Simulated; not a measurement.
# Simulated STM of V monolayer on Au(111), started antiferromagnetic

Wanted: filled- and empty-state images of V monolayer on Au(111), started antiferromagnetic.

Method: plane-wave DFT, PBE, built-in PAW, in the first sound run; inputs show where later runs differ.

**1. The structure**

The cell holds 10 atoms: 8 Au and 2 V. Its edges and angles: a = 5.770 Å, b = 2.885 Å, c = 26.422 Å, α = 90.0°, β = 90.0°, γ = 60.0°. Vacuum lies along c.

**2. Relaxing the slab**

The structure is relaxed first, because levels and dipoles at a surface follow the positions of the outer atoms.

File input.yaml:

```yaml
crystal:
  lattice:
    - [5.7699913345, 0.0, 0.0]
    - [1.4424978336, 2.4984795376, 0.0]
    - [0.0, 0.0, 26.4223563932]
  atoms:
    - { symbol: Au, position: [0.33333333, 0.66666667, 0.3216972731] }
    - { symbol: Au, position: [0.83333333, 0.66666667, 0.3216972731] }
    - { symbol: Au, position: [0.0, 0.0, 0.4108486365] }
    - { symbol: Au, position: [0.5, 0.0, 0.4108486365] }
    - { symbol: Au, position: [0.16666667, 0.33333333, 0.5] }
    - { symbol: Au, position: [0.66666667, 0.33333333, 0.5] }
    - { symbol: Au, position: [0.33333333, 0.66666667, 0.5891513635] }
    - { symbol: Au, position: [0.83333333, 0.66666667, 0.5891513635] }
    - { symbol: V, position: [0.0, 0.0, 0.6783027269], spin: 3.0 }
    - { symbol: V, position: [0.5, 0.0, 0.6783027269], spin: -3.0 }
magnetization:
  spin_polarized: true
kpoints:
  mp_grid: { grid: [6, 11, 1] }
hamiltonian:
  xc: pbe
scf:
  occupations: { method: fermi_dirac, width: 0.1 }
  convergence: { dr2_threshold: 1.0e-08 }
efield:
  axis: 3
  dipole_correction: true
  ramp_position: 0.97
  ramp_width: 0.06
relax:
  f_tol: 0.015
  max_steps: 90
  constraints: [{ sites: [0, 1, 2, 3] }]
output:
  write_potential: true
  write_density: true
  volumetric_format: npy
```

On the command line:

```bash
$ dft run input.yaml --threads 8 --pin off --max-ram 12288MiB --backend cpu --events-out ev --progress --plain --runs-dir out
```

Numbers of over 12 decimals in the logs are rounded to 6 here.

The log of the run:

```text
Warning: crystal.symmetry: narrowed to the stabiliser of the k-point mesh — unitary ops 2 → 1; excluded 1 operation that carries a point of the 6×11×1 mesh (shift [0, 0, 0]) off the mesh (the run samples exactly the mesh kpoints.mp_grid names, as under crystal.symmetry.detect: false, and its converged state has the mesh's symmetry, not the crystal's; ε∞, the Born charges and the force constants of a linear response (`dielectric:` by the response, `phonons.method: dfpt`) are averaged over those of the crystal's operations that the state keeps within a tolerance, where `mesh_tensors`, `unaveraged_element` or `gamma_mean_max_change_ev_ang2` stands beside them; [rest of the remark cut]
Engine: dft, aarch64-unknown-linux-gnu
Pseudopotentials: kind: paw
Pseudopotential: Au, paw, valence charge 19, recommended cutoff 420 eV (normal), Au.paw
Pseudopotential: V, paw, valence charge 13, recommended cutoff 420 eV (normal), V.paw
Functional definition: PBE
  parameter kappa = 0.804
  parameter beta = 0.066725
  exchange = pbe_x(kappa = kappa, mu = beta*pi^2/3)
  correlation = pbe_c(beta = beta)
Crystal: 10 atoms, lattice volume = 380.910 Å³
Basis set: ecut = 420 eV, 7461 PW (Γ), exchange–correlation on 80×40×360 points (8 copies of the dense FFT grid, shifted against one another)
Bands: 111, of which v1, the nominal top of the filled ones, is band 89 counted from 1 (88 counted from 0)
Symmetry: 1 space group operations
k-points: 34 of 66 (time reversal used)
Non-local potential: Au, projectors of the file, l = 0: 3, l = 1: 2, l = 2: 2, l = 3: 1
Non-local potential: V, projectors of the file, l = 0: 3, l = 1: 2, l = 2: 3, l = 3: 1
PAW form: soft (Blöchl's): semilocal exchange-correlation on the pseudo side does not see the compensation charge
PAW one-centre angular grid: Au, 590 points (default); XC on 64 Gauss nodes
PAW one-centre angular grid: V, 590 points (default); XC on 64 Gauss nodes
Initial density: superposition of atomic densities (neutral atoms: chi_scale 0, normalization atom)
Starting moments: Σ|m| = 6 μB on 2 of 10 sites
Initial wavefunctions: pseudopotential atomic-orbital guess
Functional: x = pbe(κ = 0.804, μ = 0.219515), c = pbe(β = 0.066725)
SCF iter   1: F=—  HF=-111019.152439 eV  |F-HF|=—  |Δ(HF+E_count)|=         —  Δρ=3.19e-2 (↑3.19e-2 ↓3.19e-2)  dr2=1.18e2  dr2_m=1.87e-1  M=-0.000 μB ∫|m|=5.640 μB  β_m=0.30  ethr=3.10e-3  p=-0.000 e·Å  D=-3.76e-7 V/Å  ΔV_dip=0.00 eV  dr2_dipole=4.44e1  V_vac-E_F(+/−)=4.92/4.92 eV  ⟨swp⟩=6.2  Hψ=29450  notcnv=0  defer=281
Mixer restart at iter 1: flushing history
efield: sawtooth ramp at fractional position 0.9700 (set: `efield.ramp_position`, or a place that a band, a saddle search or an elastic batch's reference lends), width 0.0600; the density the first Hamiltonian is built on has a dipole p = -0.000 e·Å; the dipole correction subtracts the counter field D = -3.76e-7 V/Å, which shifts the + side's vacuum level by +0.00 eV against the − side's; the planar-averaged density in the ramp window peaks in size at 1.6e-5 e/Å³
preconditioner: auto → LDOS  [metal: Δε(μ)=0.020 eV  Ē_g=7.224 eV  σ=0.100 eV  W_gap=0.05  n_scr=72 (ndim 8)  ℏωp=18.8 eV  f_vac=0.509  D(μ)=7.84/eV (n_scr^D=42)]
spin=Collinear: LDOS preconditioning applied to the charge; magnetization (m = ρ↑ − ρ↓) channel mixes plain (no charge-response kernel on spin).
SCF iter   2: F=—  HF=-111016.391200 eV  |F-HF|=—  |Δ(HF+E_count)|=    2.76e0  Δρ=1.89e-2 (↑1.89e-2 ↓1.89e-2)  dr2=4.79e1  dr2_m=9.48e-2  M=-0.000 μB ∫|m|=5.640 μB  β_m=0.48  ethr=3.10e-3  p=0.000 e·Å  D=2.25e-4 V/Å  ΔV_dip=-0.01 eV  dr2_dipole=1.76e1  V_vac-E_F(+/−)=5.00/5.00 eV  ⟨swp⟩=2.0  Hψ=12516  notcnv=0  defer=518
density mixer auto → msr1: a metal under ldos (density of states about μ 1.20 of a free-electron gas's, 72 screened modes)
SCF iter   3: F=—  HF=-111015.662179 eV  |F-HF|=—  |Δ(HF+E_count)|=   7.29e-1  Δρ=5.52e-3 (↑5.52e-3 ↓5.52e-3)  dr2=1.65e0  dr2_m=4.42e-2  M=0.000 μB ∫|m|=5.497 μB  β_m=0.54  ethr=3.10e-3  p=-0.004 e·Å  D=-1.80e-3 V/Å  ΔV_dip=0.05 eV  dr2_dipole=3.07e-1  V_vac-E_F(+/−)=4.95/4.91 eV  ⟨swp⟩=2.2  Hψ=11738  notcnv=0  defer=518
SCF iter   4: F=—  HF=-111015.810837 eV  |F-HF|=—  |Δ(HF+E_count)|=   1.49e-1  Δρ=2.73e-3 (↑2.73e-3 ↓2.73e-3)  dr2=8.07e-2  dr2_m=1.85e-2  M=0.000 μB ∫|m|=5.355 μB  β_m=0.68  ethr=9.25e-4  p=0.013 e·Å  D=6.00e-3 V/Å  ΔV_dip=-0.16 eV  dr2_dipole=4.71e-2  V_vac-E_F(+/−)=4.88/5.04 eV  ⟨swp⟩=2.3  Hψ=9534  notcnv=0  defer=512
SCF iter   5: F=—  HF=-111015.850750 eV  |F-HF|=—  |Δ(HF+E_count)|=         —  Δρ=2.92e-3 (↑2.92e-3 ↓2.92e-3)  dr2=2.60e-2  dr2_m=2.56e-2  M=-0.000 μB ∫|m|=5.111 μB  β_m=0.68  ethr=4.54e-5  p=0.022 e·Å  D=1.03e-2 V/Å  ΔV_dip=-0.27 eV  dr2_dipole=7.66e-3  V_vac-E_F(+/−)=4.80/5.07 eV  ⟨swp⟩=2.0  Hψ=11988  notcnv=0  defer=506
SCF iter   6: F=—  HF=-111015.846398 eV  |F-HF|=—  |Δ(HF+E_count)|=   4.35e-3  Δρ=7.09e-4 (↑7.09e-4 ↓7.09e-4)  dr2=1.08e-2  dr2_m=1.40e-4  M=-0.000 μB ∫|m|=5.143 μB  β_m=0.63  ethr=1.46e-5  p=0.028 e·Å  D=1.35e-2 V/Å  ΔV_dip=-0.36 eV  dr2_dipole=1.79e-3  V_vac-E_F(+/−)=4.76/5.12 eV  ⟨swp⟩=2.0  Hψ=13260  notcnv=0  defer=506
SCF iter   7: F=—  HF=-111015.844630 eV  |F-HF|=—  |Δ(HF+E_count)|=   1.77e-3  Δρ=2.57e-4 (↑2.56e-4 ↓2.57e-4)  dr2=1.50e-3  dr2_m=1.69e-4  M=0.000 μB ∫|m|=5.109 μB  β_m=0.69  ethr=6.07e-6  p=0.030 e·Å  D=1.42e-2 V/Å  ΔV_dip=-0.38 eV  dr2_dipole=6.89e-4  V_vac-E_F(+/−)=4.75/5.13 eV  ⟨swp⟩=2.0  Hψ=10992  notcnv=0  defer=506
SCF iter   8: F=—  HF=-111015.844947 eV  |F-HF|=—  |Δ(HF+E_count)|=   3.17e-4  Δρ=1.05e-4 (↑1.05e-4 ↓1.05e-4)  dr2=1.34e-4  dr2_m=1.22e-5  M=0.000 μB ∫|m|=5.101 μB  β_m=0.63  ethr=8.44e-7  p=0.030 e·Å  D=1.40e-2 V/Å  ΔV_dip=-0.37 eV  dr2_dipole=1.32e-7  V_vac-E_F(+/−)=4.76/5.13 eV  ⟨swp⟩=2.1  Hψ=11000  notcnv=0  defer=506
SCF iter   9: F=—  HF=-111015.844970 eV  |F-HF|=—  |Δ(HF+E_count)|=   2.31e-5  Δρ=6.74e-5 (↑6.74e-5 ↓6.74e-5)  dr2=3.52e-5  dr2_m=1.38e-5  M=0.000 μB ∫|m|=5.094 μB  β_m=0.62  ethr=7.51e-8  p=0.029 e·Å  D=1.39e-2 V/Å  ΔV_dip=-0.37 eV  dr2_dipole=4.90e-6  V_vac-E_F(+/−)=4.76/5.13 eV  ⟨swp⟩=2.3  Hψ=12430  notcnv=0  defer=506
SCF iter  10: F=—  HF=-111015.844977 eV  |F-HF|=—  |Δ(HF+E_count)|=   6.25e-6  Δρ=3.43e-5 (↑3.43e-5 ↓3.43e-5)  dr2=5.65e-6  dr2_m=3.49e-6  M=0.000 μB ∫|m|=5.091 μB  β_m=0.64  ethr=1.98e-8  p=0.029 e·Å  D=1.39e-2 V/Å  ΔV_dip=-0.37 eV  dr2_dipole=4.69e-7  V_vac-E_F(+/−)=4.76/5.13 eV  ⟨swp⟩=2.2  Hψ=10742  notcnv=0  defer=506
[...]
density mixer auto → msr1: a metal under ldos (density of states about μ 1.16 of a free-electron gas's, 72 screened modes)
SCF iter   3: F=—  HF=-111016.033130 eV  |F-HF|=—  |Δ(HF+E_count)|=   5.24e-4  Δρ=1.57e-4 (↑1.57e-4 ↓1.57e-4)  dr2=5.75e-5  dr2_m=8.13e-5  M=-0.000 μB ∫|m|=4.819 μB  β_m=0.59  ethr=4.72e-7  p=0.030 e·Å  D=1.40e-2 V/Å  ΔV_dip=-0.37 eV  dr2_dipole=2.30e-5  V_vac-E_F(+/−)=4.78/5.15 eV  ⟨swp⟩=2.0  Hψ=11286  notcnv=0  defer=408
SCF iter   4: F=—  HF=-111016.033171 eV  |F-HF|=—  |Δ(HF+E_count)|=   4.15e-5  Δρ=3.90e-5 (↑3.90e-5 ↓3.90e-5)  dr2=3.61e-5  dr2_m=4.55e-6  M=-0.000 μB ∫|m|=4.818 μB  β_m=0.65  ethr=3.23e-8  p=0.030 e·Å  D=1.41e-2 V/Å  ΔV_dip=-0.37 eV  dr2_dipole=2.06e-5  V_vac-E_F(+/−)=4.77/5.15 eV  ⟨swp⟩=2.0  Hψ=13054  notcnv=0  defer=408
SCF iter   5: F=—  HF=-111016.033176 eV  |F-HF|=—  |Δ(HF+E_count)|=   4.86e-6  Δρ=2.04e-5 (↑2.04e-5 ↓2.04e-5)  dr2=4.67e-6  dr2_m=8.83e-7  M=-0.000 μB ∫|m|=4.819 μB  β_m=0.56  ethr=2.03e-8  p=0.030 e·Å  D=1.42e-2 V/Å  ΔV_dip=-0.37 eV  dr2_dipole=8.23e-7  V_vac-E_F(+/−)=4.77/5.15 eV  ⟨swp⟩=2.0  Hψ=8006  notcnv=0  defer=408
SCF iter   6: F=—  HF=-111016.033175 eV  |F-HF|=—  |Δ(HF+E_count)|=   7.32e-7  Δρ=3.89e-6 (↑3.89e-6 ↓3.89e-6)  dr2=1.66e-7  dr2_m=2.56e-8  M=-0.000 μB ∫|m|=4.819 μB  β_m=0.64  ethr=2.62e-9  p=0.030 e·Å  D=1.42e-2 V/Å  ΔV_dip=-0.38 eV  dr2_dipole=4.38e-9  V_vac-E_F(+/−)=4.77/5.15 eV  ⟨swp⟩=2.6  Hψ=11662  notcnv=0  defer=408
SCF iter   7: F=—  HF=-111016.033175 eV  |F-HF|=—  |Δ(HF+E_count)|=   2.01e-7  Δρ=2.69e-6 (↑2.69e-6 ↓2.69e-6)  dr2=3.66e-8  dr2_m=2.02e-8  M=-0.000 μB ∫|m|=4.819 μB  β_m=0.82  ethr=9.34e-11  p=0.030 e·Å  D=1.42e-2 V/Å  ΔV_dip=-0.38 eV  dr2_dipole=2.07e-11  V_vac-E_F(+/−)=4.77/5.15 eV  ⟨swp⟩=2.6  Hψ=13120  notcnv=0  defer=408
SCF iter   8: F=—  HF=-111016.033176 eV  |F-HF|=—  |Δ(HF+E_count)|=   1.05e-7  Δρ=1.38e-6 (↑1.38e-6 ↓1.38e-6)  dr2=5.41e-8  dr2_m=2.71e-9  M=-0.000 μB ∫|m|=4.818 μB  β_m=0.73  ethr=2.05e-11  p=0.030 e·Å  D=1.42e-2 V/Å  ΔV_dip=-0.38 eV  dr2_dipole=1.01e-9  V_vac-E_F(+/−)=4.77/5.15 eV  ⟨swp⟩=3.0  Hψ=13742  notcnv=0  defer=408
SCF iter   9: F=—  HF=-111016.033176 eV  |F-HF|=—  |Δ(HF+E_count)|=   6.53e-9  Δρ=6.23e-7 (↑6.23e-7 ↓6.23e-7)  dr2=9.60e-9  dr2_m=9.15e-10  M=-0.000 μB ∫|m|=4.818 μB  β_m=0.74  ethr=2.05e-11  p=0.030 e·Å  D=1.42e-2 V/Å  ΔV_dip=-0.38 eV  dr2_dipole=4.75e-9  V_vac-E_F(+/−)=4.77/5.15 eV  ⟨swp⟩=2.3  Hψ=11554  notcnv=0  defer=408
SCF iter  10: F=—  HF=-111016.033176 eV  |F-HF|=—  |Δ(HF+E_count)|=   2.74e-9  Δρ=6.43e-7 (↑6.43e-7 ↓6.43e-7)  dr2=3.48e-8  dr2_m=5.03e-10  M=-0.000 μB ∫|m|=4.818 μB  β_m=0.77  ethr=5.40e-12  p=0.030 e·Å  D=1.42e-2 V/Å  ΔV_dip=-0.38 eV  dr2_dipole=1.52e-8  V_vac-E_F(+/−)=4.77/5.15 eV  ⟨swp⟩=2.1  Hψ=11100  notcnv=0  defer=408
SCF iter  11: F=-111016.033176 eV  HF=-111016.033176 eV  |F-HF|=2.49e-9  |Δ(HF+E_count)|=  2.18e-10  Δρ=2.84e-7 (↑2.83e-7 ↓2.84e-7)  dr2=2.07e-9  dr2_m=1.60e-10  M=-0.000 μB ∫|m|=4.818 μB  ethr=5.40e-12  p=0.030 e·Å  D=1.42e-2 V/Å  ΔV_dip=-0.38 eV  dr2_dipole=9.45e-10  V_vac-E_F(+/−)=4.77/5.15 eV  ⟨swp⟩=7.0  Hψ=42717  notcnv=0
SCF 4 converged in 11 iterations: F = -111016.033176 eV  dr2 = 2.07e-9
relax step   4: F+E_penalty+E_count = -111016.03317558 eV  Δ(F+E_penalty+E_count) = -5.132e-4 eV  max|allowed force component| = 1.492e-3 eV/Å  Δτ_max = 0.0138 Å  (11 SCF iters, accepted)
NSCF: frozen V_eff on 34 k-points
the band table was solved once a step of the walk had ended and its energy, with any forces and stress, was formed, with the checks that follow a solve (38585 applications of the Hamiltonian). They found nothing against the state; the energy, forces and stress were not computed again (output.eigenvalues in the input reference)
WARN: The output density's exchange-correlation potential varies sharply where the density is thin. Do not read a vacuum level from v_tot or v_xc, or from such a field of the output density. On a cell that repeats whose density bears no net charge and no dipole along the vacuum's axis use v_es (v_loc + v_h of the components); under efield.dipole_correction with no amplitude use v_es + v_field, which holds any externa [...]
SCF converged after 11 iterations
Magnetization: -0.0000 μB (89.0000 up, 89.0000 down)
Absolute magnetization: 4.8293 μB (∫|ρ↑−ρ↓|, with the PAW one-centre terms)
Spin contamination: 1.9009 ħ² per cell (⟨S²⟩ above its minimum at these occupations)
Per-site moments (μB) at R_I (Å): [(-0.00269716, 1.190061), (0.00269716, 1.190061), (-0.00304452, 1.190061), (0.00304452, 1.190061), (0.00568076, 1.190061), (-0.00568076, 1.190061), (-0.00704266, 1.140086), (0.00704266, 1.140086), (2.001871, 1.140086), (-2.001871, 1.140086)]
Free energy (F): -111016.033176 eV
Harris-Foulkes:  -111016.033176 eV  (|F-HF|=2.49e-9)
Internal energy: -111015.791300 eV  (E = F + TS)
E sigma→0 (E₀):  -111015.912238 eV
Entropy (-TS):   -0.241876 eV (-24.188 meV/atom)
Fermi energy:    5.848385 eV
Dipole field:    D = 0.014216 V/Å  (p = 0.029924 e·Å, saw-weighted, corrected)
Work function:   Φ+ = 4.7719 eV   Φ− = 5.1475 eV
Levels:          The Fermi level and band energies are counted from a zero that moves with the ramp; work functions are not
--- Per-component energies (eV) ---
  E_band       = -4457.369586
  E_kinetic    = 5499.562113
  E_local      = -298100.309232  (includes V_loc(G=0)·N_el)
  E_nonlocal   = 508.000946
  E_hartree    = 146725.237130
  E_xc         = -2078.452494
  E_vxc        = -2523.571560  (∫ρ·V_xc dr)
  E_paw        = -79881.833620  (= ΣΔE_a)
  E_vpaw       = -3292.097985  (= ΣTr[D̂ρ^β])
  E_aug_tail   = 0.012112  (compensation charges beyond the density's cutoff)
  E_efield     = 0.000213  (sawtooth field / dipole correction)
  E_vefield    = 0.552044  (∫n·V_field dr)
  E_ewald      = 116311.991534
  E_smearing   = -0.241876  (= −TS)
  E_closure    = -0.000000  (closes the sum)
  Σ components = -111016.033176   (vs F -111016.033176, Δ=0.00e0)
--- Forces (eV/Å), atoms counted from 1 ---
  atom   1  Au    -0.00134575     0.00295887    -0.49334318
  atom   2  Au    -0.00134575     0.00295887    -0.49334318
  atom   3  Au     0.00214782    -0.00514379     0.49281684
  atom   4  Au     0.00214782    -0.00514379     0.49281684
  atom   5  Au    -0.00023425     0.00010814     0.00012793
  atom   6  Au    -0.00023425     0.00010814     0.00012794
  atom   7  Au    -0.00047698     0.00149220     0.00095289
  atom   8  Au    -0.00047701     0.00149222     0.00095288
  atom   9  V     -0.00009041     0.00058532    -0.00054964
  atom  10  V     -0.00009044     0.00058533    -0.00054963
  max |Σ_I F_I| component: 9.68e-6 eV/Å
--- Band table (eV; the first three rows and the last of 68) ---
  k-point 0 ↑: bands = [... 85 lower, 4.5174, 4.8931, 5.3218, 5.7237, 5.8860, 6.0962, 6.3706, 6.5162, ... 18 higher]
  k-point 1 ↑: bands = [... 85 lower, 4.7519, 5.0241, 5.4911, 5.7595, 5.9715, 6.0681, 6.2306, 6.5844, ... 18 higher]
  k-point 2 ↑: bands = [... 85 lower, 5.1051, 5.1637, 5.4934, 5.6158, 5.8088, 6.0581, 6.3951, 6.7385, ... 18 higher]
  k-point 33 ↓: bands = [... 85 lower, 5.6517, 5.7501, 5.9325, 6.1788, 6.3136, 6.6777, 7.1521, 7.5257, ... 18 higher]
--- Relaxed structure (4 steps of the walk, 4 accepted, 0 SCFs on fresh bases) ---
  F+E_penalty+E_count = -111016.03317558 eV   max|allowed force component| = 1.492e-3 eV/Å
  atoms:
    - { symbol: Au, position: [0.33333333, 0.666667, 0.3216972731] }
    - { symbol: Au, position: [0.83333333, 0.666667, 0.3216972731] }
    - { symbol: Au, position: [0.0, 0.0, 0.4108486365] }
    - { symbol: Au, position: [0.5, 0.0, 0.4108486365] }
    - { symbol: Au, position: [0.165609, 0.335566, 0.504473] }
    - { symbol: Au, position: [0.665609, 0.335566, 0.504473] }
    - { symbol: Au, position: [0.330312, 0.673010, 0.599210] }
    - { symbol: Au, position: [0.830312, 0.673010, 0.599210] }
    - { symbol: V, position: [-0.00168854, 0.00497878, 0.682873] }
    - { symbol: V, position: [0.498311, 0.00497878, 0.682873] }
```

Run time: 4 min. Hardware: 8 threads of Arm Neoverse V2, shared host; peak memory 3.1 GiB.

The steps of the relaxation:

| step | energy less that of the first step (eV) | largest force component (eV/Å) |
| --- | --- | --- |
| 1 | 0.0000 | 0.9856 |
| 2 | -0.1319 | 0.4546 |
| 3 | -0.1877 | 0.0462 |
| 4 | -0.1882 | 0.0015 |

The atoms that moved most (Å):

```csv
atom,dx,dy,dz,length
Au8,-0.008,0.016,0.266,0.266
Au7,-0.008,0.016,0.266,0.266
V9,-0.003,0.012,0.121,0.121
V10,-0.003,0.012,0.121,0.121
Au6,-0.003,0.006,0.118,0.118
Au5,-0.003,0.006,0.118,0.118
```

This step gave:

```yaml
energy_at_zero_smearing: -111015.9122 eV
work_function_upper_face: 4.772 eV
work_function_lower_face: 5.147 eV
dipole_along_the_normal: 0.02992 e·Å
step_between_the_vacuum_levels: -0.3756 eV
```

Site moment by atom:

```csv
atom,site moment (μB)
Au1,0.00
Au2,0.00
Au3,0.00
Au4,0.00
Au5,0.01
Au6,-0.01
Au7,-0.01
Au8,0.01
V9,2.00
V10,-2.00
```

The relaxation took 4 steps and lowered the energy by 0.19 eV; the largest force on the free atoms ends at 0.0015 eV/Å.

The work function of the upper face is 4.77 eV.

[end of part 1 of 4]

[Logs are printed without paths, hosts, clocks, repeated set-up lines and the standing remarks that a program may print on its own settings, such as how far it seeks lower states.]

[Hosts, paths, dates, database ids (printed as entryN), source tags and the programs' standing remarks are cut or masked in the printed files.]
